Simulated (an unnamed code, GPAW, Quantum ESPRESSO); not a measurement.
# Simulated XPS, UPS and emission spectra of ZnCu2SnS4, part 6 of 9

Wanted: projected DOS of ZnCu2SnS4, weighted into photoemission and X-ray emission spectra, at several levels of theory. Spin–orbit coupling is left out of the bands throughout.

unnamed code, Quantum ESPRESSO 7.5 and GPAW 26.7.0; DFT, LDA, plane-wave PAW, default files, scalar-relativistic (the session's first sound run).

So far, gap on the k-mesh (eV): step 2 (self-consistent run, DOS and bands, LDA) 0.182; step 3 (with a Hubbard U, LDA+U) 0.791; step 4 (with PBEsol) 0.229; step 5 (Quantum ESPRESSO: self-consistent run) 0.181.

## 7. Projected DOS and spectra

Level of this step: DFT, LDA, plane waves, ultrasoft GBRV pseudopotentials, scalar-relativistic (Quantum ESPRESSO).

projwfc.x splits the states by atom and shell, which the spectra need, since each shell has its own cross section.

The input, projwfc.in:

```
&projwfc
  prefix = 'pes'
  outdir = './tmp'
  filpdos = 'pes'
  ngauss = 0
  degauss = 0.00735
  DeltaE = 0.05
  Emin = -22.04
  Emax = 19.96
/
```

Launch:

```sh
> OMP_NUM_THREADS=1 mpirun -n 4 projwfc.x -nk 4 -in projwfc.in > projwfc.out
```

Output:

```text
[banner, memory and clock lines left out]
Program PROJWFC v.7.5 starts

          URL

     ./tmp/pes.save/

     IMPORTANT: XC functional enforced from input :
     Exchange-correlation= PZ
                           (   1   1   0   0   0   0   0)
     Any further DFT definition will be discarded
     Please, verify this is what you really want

     G-vector sticks info

     Gaussian broadening (read from input): ngauss,degauss=   0    0.007350

     Calling projwave ....

  Problem Sizes
  natomwfc =           64
  nbnd     =           68
  nkstot   =          144
  npwx     =         4672
  nkb      =          144

     Atomic states used for projection
     (read from pseudopotential files):

     state #   1: atom   1 (Sn ), wfc  1 (l=2 m= 1)
     state #   2: atom   1 (Sn ), wfc  1 (l=2 m= 2)
     state #   3: atom   1 (Sn ), wfc  1 (l=2 m= 3)
     state #   4: atom   1 (Sn ), wfc  1 (l=2 m= 4)
     state #   5: atom   1 (Sn ), wfc  1 (l=2 m= 5)
     state #   6: atom   1 (Sn ), wfc  2 (l=0 m= 1)
     state #   7: atom   1 (Sn ), wfc  3 (l=1 m= 1)
     state #   8: atom   1 (Sn ), wfc  3 (l=1 m= 2)
     state #   9: atom   1 (Sn ), wfc  3 (l=1 m= 3)
     state #  10: atom   2 (Zn ), wfc  1 (l=0 m= 1)
     state #  11: atom   2 (Zn ), wfc  2 (l=1 m= 1)
     state #  12: atom   2 (Zn ), wfc  2 (l=1 m= 2)
     state #  13: atom   2 (Zn ), wfc  2 (l=1 m= 3)
     state #  14: atom   2 (Zn ), wfc  3 (l=2 m= 1)
     state #  15: atom   2 (Zn ), wfc  3 (l=2 m= 2)
     state #  16: atom   2 (Zn ), wfc  3 (l=2 m= 3)
     state #  17: atom   2 (Zn ), wfc  3 (l=2 m= 4)
     state #  18: atom   2 (Zn ), wfc  3 (l=2 m= 5)
     state #  19: atom   2 (Zn ), wfc  4 (l=0 m= 1)
     state #  20: atom   2 (Zn ), wfc  5 (l=1 m= 1)
     state #  21: atom   2 (Zn ), wfc  5 (l=1 m= 2)
     state #  22: atom   2 (Zn ), wfc  5 (l=1 m= 3)
     state #  23: atom   3 (Cu ), wfc  1 (l=0 m= 1)
     state #  24: atom   3 (Cu ), wfc  2 (l=1 m= 1)
     state #  25: atom   3 (Cu ), wfc  2 (l=1 m= 2)
     state #  26: atom   3 (Cu ), wfc  2 (l=1 m= 3)
     state #  27: atom   3 (Cu ), wfc  3 (l=2 m= 1)
     state #  28: atom   3 (Cu ), wfc  3 (l=2 m= 2)
     state #  29: atom   3 (Cu ), wfc  3 (l=2 m= 3)
     state #  30: atom   3 (Cu ), wfc  3 (l=2 m= 4)
     state #  31: atom   3 (Cu ), wfc  3 (l=2 m= 5)
     state #  32: atom   3 (Cu ), wfc  4 (l=0 m= 1)
     state #  33: atom   3 (Cu ), wfc  5 (l=1 m= 1)
     state #  34: atom   3 (Cu ), wfc  5 (l=1 m= 2)
     state #  35: atom   3 (Cu ), wfc  5 (l=1 m= 3)
     state #  36: atom   4 (Cu ), wfc  1 (l=0 m= 1)
     state #  37: atom   4 (Cu ), wfc  2 (l=1 m= 1)
     state #  38: atom   4 (Cu ), wfc  2 (l=1 m= 2)
     state #  39: atom   4 (Cu ), wfc  2 (l=1 m= 3)
     state #  40: atom   4 (Cu ), wfc  3 (l=2 m= 1)
     state #  41: atom   4 (Cu ), wfc  3 (l=2 m= 2)
     state #  42: atom   4 (Cu ), wfc  3 (l=2 m= 3)
     state #  43: atom   4 (Cu ), wfc  3 (l=2 m= 4)
     state #  44: atom   4 (Cu ), wfc  3 (l=2 m= 5)
     state #  45: atom   4 (Cu ), wfc  4 (l=0 m= 1)
     state #  46: atom   4 (Cu ), wfc  5 (l=1 m= 1)
     state #  47: atom   4 (Cu ), wfc  5 (l=1 m= 2)
     state #  48: atom   4 (Cu ), wfc  5 (l=1 m= 3)
     state #  49: atom   5 (S  ), wfc  1 (l=0 m= 1)
     state #  50: atom   5 (S  ), wfc  2 (l=1 m= 1)
     state #  51: atom   5 (S  ), wfc  2 (l=1 m= 2)
     state #  52: atom   5 (S  ), wfc  2 (l=1 m= 3)
     state #  53: atom   6 (S  ), wfc  1 (l=0 m= 1)
     state #  54: atom   6 (S  ), wfc  2 (l=1 m= 1)
     state #  55: atom   6 (S  ), wfc  2 (l=1 m= 2)
     state #  56: atom   6 (S  ), wfc  2 (l=1 m= 3)
     state #  57: atom   7 (S  ), wfc  1 (l=0 m= 1)
     state #  58: atom   7 (S  ), wfc  2 (l=1 m= 1)
     state #  59: atom   7 (S  ), wfc  2 (l=1 m= 2)
     state #  60: atom   7 (S  ), wfc  2 (l=1 m= 3)
     state #  61: atom   8 (S  ), wfc  1 (l=0 m= 1)
     state #  62: atom   8 (S  ), wfc  2 (l=1 m= 1)
     state #  63: atom   8 (S  ), wfc  2 (l=1 m= 2)
     state #  64: atom   8 (S  ), wfc  2 (l=1 m= 3)

 k =   0.0000000000  0.0000000000  0.0000000000
==== e(   1) =  -117.30879 eV ====
     psi = 0.995*[#  10]
    |psi|^2 = 1.000
==== e(   2) =  -102.91671 eV ====
     psi = 0.995*[#  36]
    |psi|^2 = 1.000
==== e(   3) =  -102.88595 eV ====
     psi = 0.995*[#  23]
    |psi|^2 = 1.000
==== e(   4) =   -71.94588 eV ====
     psi = 0.500*[#  12]+0.500*[#  13]
    |psi|^2 = 1.000
==== e(   5) =   -71.94588 eV ====
     psi = 0.500*[#  12]+0.500*[#  13]
    |psi|^2 = 1.000
==== e(   6) =   -71.93235 eV ====
     psi = 0.999*[#  11]
    |psi|^2 = 1.000
==== e(   7) =   -60.82362 eV ====
     psi = 0.999*[#  37]
    |psi|^2 = 1.000
==== e(   8) =   -60.75810 eV ====
     psi = 0.497*[#  25]+0.497*[#  26]+0.002*[#  38]+0.002*[#  39]
    |psi|^2 = 1.000
==== e(   9) =   -60.75810 eV ====
     psi = 0.497*[#  25]+0.497*[#  26]+0.002*[#  38]+0.002*[#  39]
    |psi|^2 = 1.000
==== e(  10) =   -60.75739 eV ====
     psi = 0.497*[#  38]+0.497*[#  39]+0.002*[#  25]+0.002*[#  26]
    |psi|^2 = 1.000
==== e(  11) =   -60.75739 eV ====
     psi = 0.497*[#  38]+0.497*[#  39]+0.002*[#  25]+0.002*[#  26]
    |psi|^2 = 1.000
==== e(  12) =   -60.73060 eV ====
     psi = 0.999*[#  24]
    |psi|^2 = 1.000
==== e(  13) =   -14.27965 eV ====
     psi = 0.991*[#   5]+0.001*[#  49]+0.001*[#  53]+0.001*[#  57]+0.001*[#  61]

    |psi|^2 = 1.000
==== e(  14) =   -14.27598 eV ====
     psi = 0.495*[#   2]+0.495*[#   3]+0.001*[#  49]+0.001*[#  53]+0.001*[#  57]
          +0.001*[#  61]
    |psi|^2 = 1.000
==== e(  15) =   -14.27598 eV ====
     psi = 0.495*[#   2]+0.495*[#   3]+0.001*[#  49]+0.001*[#  53]+0.001*[#  57]
          +0.001*[#  61]
    |psi|^2 = 1.000
==== e(  16) =   -14.18448 eV ====
     psi = 0.998*[#   4]
    |psi|^2 = 1.000
[...]
psi = 0.998*[#   1]
[...]
psi = 0.164*[#  49]+0.164*[#  53]+0.164*[#  57]+0.164*[#  61]+0.131*[#   6]
          +0.105*[#  19]+0.048*[#  45]+0.048*[#  32]+0.001*[#  52]+0.001*[#  55]
          +0.001*[#  60]+0.001*[#  63]
[...]
psi = 0.191*[#  49]+0.191*[#  53]+0.191*[#  57]+0.191*[#  61]+0.058*[#  20]
          +0.058*[#   7]+0.045*[#  46]+0.042*[#  33]+0.017*[#  18]+0.005*[#  31]
          +0.005*[#   5]+0.005*[#  44]
[...]
psi = 0.189*[#  49]+0.189*[#  53]+0.189*[#  57]+0.189*[#  61]+0.032*[#   8]
          +0.032*[#   9]+0.026*[#  21]+0.026*[#  22]+0.023*[#  47]+0.023*[#  48]
          +0.023*[#  34]+0.023*[#  35]+0.008*[#  15]+0.008*[#  16]+0.003*[#   2]
          +0.003*[#   3]+0.002*[#  28]+0.002*[#  29]+0.003*[#  41]+0.003*[#  42]

[...]
psi = 0.189*[#  49]+0.189*[#  53]+0.189*[#  57]+0.189*[#  61]+0.032*[#   8]
[...]
psi = 0.999*[#  24]
[...]
+0.001*[#  61]
[...]
+0.001*[#  61]
[...]
psi = 0.998*[#   4]
[...]
psi = 0.998*[#   1]
[...]
+0.002*[#  22]
[...]
+0.002*[#  22]+0.002*[#  27]+0.001*[#  34]+0.001*[#  35]
[...]
+0.001*[#  35]
[...]
+0.001*[#  57]+0.001*[#  61]
[...]
+0.001*[#  49]
[...]
+0.001*[#  31]
[...]
+0.001*[#  61]
[...]
+0.001*[#  31]
[...]
+0.002*[#   7]+0.002*[#  14]+0.001*[#   8]+0.001*[#   9]
[...]
+0.002*[#  49]+0.002*[#  53]+0.002*[#  57]+0.002*[#  61]
[...]
+0.001*[#   8]+0.001*[#   9]
[...]
+0.001*[#  61]
[...]
+0.002*[#   8]+0.002*[#   9]+0.001*[#  46]+0.001*[#  33]
[...]
+0.002*[#  21]+0.002*[#  22]
[...]
+0.002*[#  54]+0.002*[#  58]+0.002*[#  62]+0.001*[#  27]
[...]
+0.002*[#  47]+0.002*[#  48]+0.001*[#   6]+0.001*[#  31]
[...]
+0.003*[#  61]+0.002*[#  30]
[...]
+0.002*[#  63]+0.002*[#  31]
[...]
+0.001*[#  58]+0.001*[#  62]
[...]
+0.002*[#  61]+0.002*[#  32]
[...]
k =   0.2446665830  0.2446665830  0.0000000000
[...]
psi = 0.993*[#  23]+0.001*[#  21]+0.001*[#  22]
[...]
psi = 0.500*[#  12]+0.500*[#  13]
[...]
psi = 0.500*[#  12]+0.500*[#  13]
[...]
psi = 0.498*[#  25]+0.498*[#  26]+0.001*[#  38]+0.001*[#  39]
[...]
psi = 0.498*[#  25]+0.498*[#  26]+0.001*[#  38]+0.001*[#  39]
[...]
psi = 0.498*[#  38]+0.498*[#  39]+0.001*[#  25]+0.001*[#  26]
[...]
psi = 0.498*[#  38]+0.498*[#  39]+0.001*[#  25]+0.001*[#  26]
[...]
+0.001*[#  53]+0.001*[#  57]+0.001*[#  61]
[...]
+0.001*[#  29]+0.001*[#  41]+0.001*[#  42]
[...]
+0.001*[#  55]+0.001*[#  60]+0.001*[#  63]
[...]
k =   0.3669998745  0.3669998745  0.0000000000
[...]
psi = 0.500*[#  12]+0.500*[#  13]
[...]
psi = 0.500*[#  12]+0.500*[#  13]
[...]
psi = 0.999*[#  11]
[...]
psi = 0.999*[#  37]
[...]
psi = 0.499*[#  25]+0.499*[#  26]
[...]
psi = 0.499*[#  25]+0.499*[#  26]
[...]
psi = 0.499*[#  38]+0.499*[#  39]
[...]
psi = 0.499*[#  38]+0.499*[#  39]
[...]
psi = 0.999*[#  24]
[...]
psi = 0.998*[#   4]
[...]
psi = 0.999*[#   1]
[...]
+0.001*[#  59]+0.001*[#  64]
[...]
+0.001*[#  57]+0.001*[#  61]
[...]
+0.002*[#  57]+0.002*[#  61]+0.002*[#  44]
[...]
+0.002*[#  43]+0.001*[#  40]
[...]
+0.001*[#  57]+0.001*[#  61]+0.001*[#   6]
[...]
+0.002*[#  33]+0.001*[#  14]
[...]
+0.002*[#   9]+0.002*[#  43]+0.001*[#  45]
[...]
+0.001*[#  52]+0.001*[#  55]+0.001*[#  60]+0.001*[#  63]
[...]
psi = 0.331*[#  43]+0.156*[#  30]+0.140*[#  
[... cut ...]
2 = 1.000
[...]
psi = 0.992*[#  36]+0.001*[#  20]
[...]
psi = 0.992*[#  23]+0.001*[#  21]+0.001*[#  22]
[...]
psi = 0.500*[#  12]+0.500*[#  13]
[...]
psi = 0.500*[#  12]+0.500*[#  13]
[...]
psi = 0.999*[#  11]
[...]
psi = 0.999*[#  37]
[...]
psi = 0.497*[#  25]+0.497*[#  26]+0.002*[#  38]+0.002*[#  39]
[...]
psi = 0.499*[#  25]+0.499*[#  26]
[...]
psi = 0.498*[#  38]+0.498*[#  39]+0.002*[#  25]+0.002*[#  26]
[...]
psi = 0.499*[#  38]+0.499*[#  39]
[...]
psi = 0.999*[#  24]
[...]
psi = 0.997*[#   4]+0.001*[#   1]
[...]
psi = 0.998*[#   1]+0.001*[#   4]
[...]
+0.002*[#  34]+0.002*[#  35]+0.002*[#  19]+0.002*[#   7]
[...]
+0.001*[#  28]+0.001*[#  29]
[...]
+0.003*[#   7]+0.003*[#  17]+0.001*[#  21]+0.001*[#  22]
[...]
+0.001*[#  60]+0.001*[#  63]
[...]
+0.001*[#  31]
[...]
+0.001*[#  10]
[...]
+0.002*[#  46]+0.002*[#  36]
[...]
+0.003*[#  17]+0.003*[#  19]+0.001*[#  20]+0.001*[#  32]
[...]
+0.002*[#   6]
[...]
+0.001*[#  14]
[...]
+0.002*[#  43]
[...]
+0.004*[#   7]+0.003*[#   8]+0.003*[#   9]+0.003*[#  46]
[...]
+0.001*[#  53]+0.001*[#  57]+0.001*[#  61]
[...]
+0.001*[#  35]
[...]
+0.001*[#  48]
    |psi|^2 = 0.968
==== e(  41) =     6.02620 eV ====
     psi = 0.602*[#  43]+0.092*[#  28]+0.092*[#  29]+0.062*[#  40]+0.029*[#  31]
[...]
+0.001*[#  34]+0.001*[#  35]
    |psi|^2 = 0.973
==== e(  42) =     6.19947 eV ====
     psi = 0.550*[#  27]+0.106*[#  44]+0.066*[#  30]+0.055*[#  40]+0.018*[#  28]
[...]
|psi|^2 = 0.974
==== e(  43) =     6.40385 eV ====
     psi = 0.167*[#  44]+0.149*[#  31]+0.100*[#  28]+0.100*[#  29]+0.067*[#  27]
[...]
+0.002*[#   7]+0.002*[#  33]+0.002*[#  15]+0.002*[#  16]
    |psi|^2 = 0.982
==== e(  44) =     6.46046 eV ====
     psi = 0.166*[#  40]+0.161*[#  41]+0.161*[#  42]+0.144*[#  31]+0.042*[#  30]
[...]
+0.002*[#  53]+0.002*[#  57]+0.002*[#  61]+0.001*[#  19]
    |psi|^2 = 0.979
==== e(  45) =     6.68934 eV ====
     psi = 0.121*[#  28]+0.121*[#  29]+0.117*[#  41]+0.117*[#  42]+0.096*[#  44]
[...]
+0.003*[#  53]+0.003*[#  57]+0.003*[#  61]+0.001*[#  46]
    |psi|^2 = 0.981
==== e(  46) =     6.95247 eV ====
     psi = 0.154*[#  28]+0.154*[#  29]+0.119*[#  41]+0.119*[#  42]+0.065*[#  43]
[...]
+0.002*[#   9]+0.001*[#  30]+0.001*[#  46]
    |psi|^2 = 0.983
==== e(  47) =     7.17036 eV ====
     psi = 0.121*[#  28]+0.121*[#  29]+0.111*[#  44]+0.058*[#  31]+0.056*[#  41]
[...]
+0.008*[#  51]+0.008*[#  56]+0.008*[#  59]+0.008*[#  64]+0.006*[#  43]
          +0.006*[#  21]+0.006*[#  22]+0.006*[#  47]+0.006*[#  48]+0.005*[#  30]
          +0.004*[#   7]+0.002*[#  45]+0.002*[#  49]+0.002*[#  53]+0.002*[#  57]
          +0.002*[#  61]+0.002*[#   8]+0.002*[#   9]+0.002*[#  18]+0.001*[#  20]
          +0.001*[#  32]
    |psi|^2 = 0.982
==== e(  48) =     7.28249 eV ====
     psi = 0.176*[#  31]+0.122*[#  44]+0.064*[#  41]+0.064*[#  42]+0.039*[#  51]
          +0.039*[#  56]+0.039*[#  59]+0.039*[#  64]+0.039*[#  50]+0.039*[#  54]
          +0.039*[#  58]+0.039*[#  62]+0.030*[#  28]+0.030*[#  29]+0.028*[#  27]
          +0.026*[#  30]+0.020*[#  33]+0.018*[#  46]+0.015*[#  47]+0.015*[#  48]
          +0.007*[#  45]+0.005*[#  40]+0.004*[#  52]+0.004*[#  55]+0.004*[#  60]
          +0.004*[#  63]+0.003*[#  21]+0.003*[#  22]+0.003*[#  34
```

This step gave:

```yaml
gap_from_the_dos_mesh: 0.181 eV
share_of_occupied_states_in_no_projected_shell: 0.0081 of the occupied states in the window
```

The DOS has structure finer than the step of the table below, so its rows give means over 2 eV, whole bins alone (the curve runs from -23.9 to 9.37 eV). Peaks (eV: height): total -22.1: 42.6, -7.1: 31.2, -3.2: 15.1, -1.8: 24.6; Cu 3d -3.2: 4.35, -1.8: 22.4; S 3p -8.1: 2.69, -5.8: 3.68, -3.7: 8.4, -3.2: 8.46; Zn 3d -7.1: 28.6; Cu 4p -13.0: 1.04, -3.7: 0.876, 5.8: 1.70, 6.8: 1.70.

The DOS by E, zero at the valence-band maximum; means over each step; 7 of 12 lines; values in states/eV/cell:

| E (eV) | total | Cu 3d | S 3p | Zn 3d | Cu 4p | Sn 5p | S 3s |
| --- | --- | --- | --- | --- | --- | --- | --- |
| -22 | 5.00 | 0 | 0.0139 | 0 | 0.00105 | 4.7e-4 | 0.0134 |
| -20 | 0 | 0 | 0 | 0 | 0 | 0 | 0 |
| -18 | 0 | 0 | 0 | 0 | 0 | 0 | 0 |
| -16 | 0 | 0 | 0 | 0 | 0 | 0 | 0 |
| -14 | 3.21 | 0.0186 | 0.0365 | 0.0299 | 0.216 | 0.141 | 2.23 |
| -12 | 0.790 | 0.00711 | 0.00226 | 0.0122 | 0.0663 | 0.0485 | 0.592 |
| -10 | 0 | 0 | 0 | 0 | 0 | 0 | 0 |
| -8 | 5.22 | 0.0175 | 0.606 | 4.00 | 0.0384 | 0.0243 | 0.0986 |
| -6 | 3.10 | 0.0842 | 1.45 | 0.700 | 0.0744 | 0.185 | 0.0615 |
| -4 | 8.32 | 1.73 | 4.98 | 0.198 | 0.388 | 0.427 | 0.0599 |
| -2 | 7.62 | 6.10 | 0.758 | 0.0291 | 0.238 | 0.0956 | 0.0398 |
| 0 | 2.83 | 1.58 | 0.842 | 0.0115 | 0.169 | 0.0387 | 0.0380 |
| 2 | 2.29 | 0.105 | 0.569 | 0.00397 | 0.185 | 0.398 | 0.241 |
| 4 | 4.34 | 0.0905 | 0.801 | 0.00426 | 0.367 | 0.874 | 0.263 |
| 6 | 5.48 | 0.0687 | 0.732 | 0.00370 | 1.30 | 0.346 | 0.126 |
| 8 | 4.18 | 0.0458 | 0.416 | 0.00189 | 0.854 | 0.123 | 0.0694 |

(Continued in part 7 of 9.)

[Logs are printed without paths, hosts, clocks, repeated set-up lines and the standing remarks that a program may print on its own settings, such as how far it seeks lower states.]

[Hosts, paths, dates, database ids (printed as entryN), source tags and the programs' standing remarks are cut or masked in the printed files.]

[Maps of the electrostatic potential energy from the unnamed code leave out the sawtooth potential of an applied field or a dipole correction, so their vacuum need not be flat; work functions include it.]

[Peak lists hold at most the 14 tallest peaks of each spectrum; further lines can be left out.]
